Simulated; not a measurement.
## H-type MoSe2 bilayer (3R stacking): gap against applied field, fitted and tested on a withheld row

System: H-type MoSe2 bilayer (3R stacking), 4 Se and 2 Mo in the cell. Cell as run: a = 3.282, b = 3.282, c = 27.699 Å, angles 90.0, 90.0, 120.0°, 6 atoms. From the study “H-type MoSe2 bilayer (3R stacking) in a perpendicular field”.

Method: plane-wave DFT, PBE-D3(BJ), built-in PAW; response to a field along the normal, atoms held. The program's warnings: xc potential rough in thin density. Semilocal functionals give gaps that are too small, and excitons are not included. Spin-orbit coupling is left out, which matters for the bands of elements this heavy.

The smaller of the gaps on the path and on the k-mesh, counted as 0 under 0.03 eV.

Results; the value marked ? is withheld:

| applied field (V/Å) | gap (eV) |
| --- | --- |
| -0.4 | 1.0061 |
| -0.3 | 1.0368 |
| -0.2 | 1.0623 |
| -0.1 | ? |
| -0.05 | 1.0894 |
| 0 | 1.0951 |
| 0.05 | 1.0990 |
| 0.1 | 1.1010 |
| 0.2 | 1.0995 |
| 0.3 | 1.0905 |
| 0.4 | 1.0744 |

Q: Fit the rows given and predict the gap at applied field = -0.1 V/Å.

**Law.** A field shifts band edges to first order where they sit on different layers and to second order through mixing, so the gap is fitted as a parabola in the field. In symbols, E_g = c0 + c1 F + c2 F², with gap in eV.

**Fit.** Least squares on 10 rows gives c0 = 1.09499, c1 = 0.08789 and c2 = -0.343922.

| applied field (V/Å) | computed | fit | computed − fit |
| --- | --- | --- | --- |
| -0.4 | 1.0061 | 1.00481 | 0.00129 |
| -0.3 | 1.0368 | 1.03767 | -0.00087 |
| -0.2 | 1.0623 | 1.06366 | -0.00136 |
| -0.05 | 1.0894 | 1.08974 | -0.00034 |
| 0 | 1.0951 | 1.09499 | 0.00011 |
| 0.05 | 1.0990 | 1.09852 | 0.00048 |
| 0.1 | 1.1010 | 1.10034 | 0.00066 |
| 0.2 | 1.0995 | 1.09881 | 0.00069 |
| 0.3 | 1.0905 | 1.09040 | 0.00010 |
| 0.4 | 1.0744 | 1.07512 | -0.00072 |

The linear term is 0.0879 eV per V/Å and the quadratic one -0.344 eV per (V/Å)².

**Prediction.** At applied field = -0.1 V/Å the law predicts 1.08276 eV. The computed value is 1.0820 eV, 0.00076 below the prediction (0.1 % of it). The row lies between fitted rows, so this is an interpolation. The miss is about equal to the rms residual of the fit, 0.00078.

Measured cost of this study's runs, whether or not they are used above (PBE-D3(BJ), MoSe2, 6 atoms, k-mesh 18×18×1, cutoff 420 eV), all on 4 threads of Intel Xeon Platinum 8259CL at 2.50GHz (Skylake/Cascade Lake), shared host:

| run | runs | wall time |
| --- | --- | --- |
| SCF, bands and DOS | 1 | 26 s |
| SCF and bands | 10 | 23 to 25 s each |

[Hosts, paths, dates, database ids (printed as entryN), source tags and the programs' standing remarks are cut or masked in the printed files.]

[Maps of the electrostatic potential energy from the program leave out the sawtooth potential of an applied field or a dipole correction, so their vacuum need not be flat; planar profiles and work functions include it.]
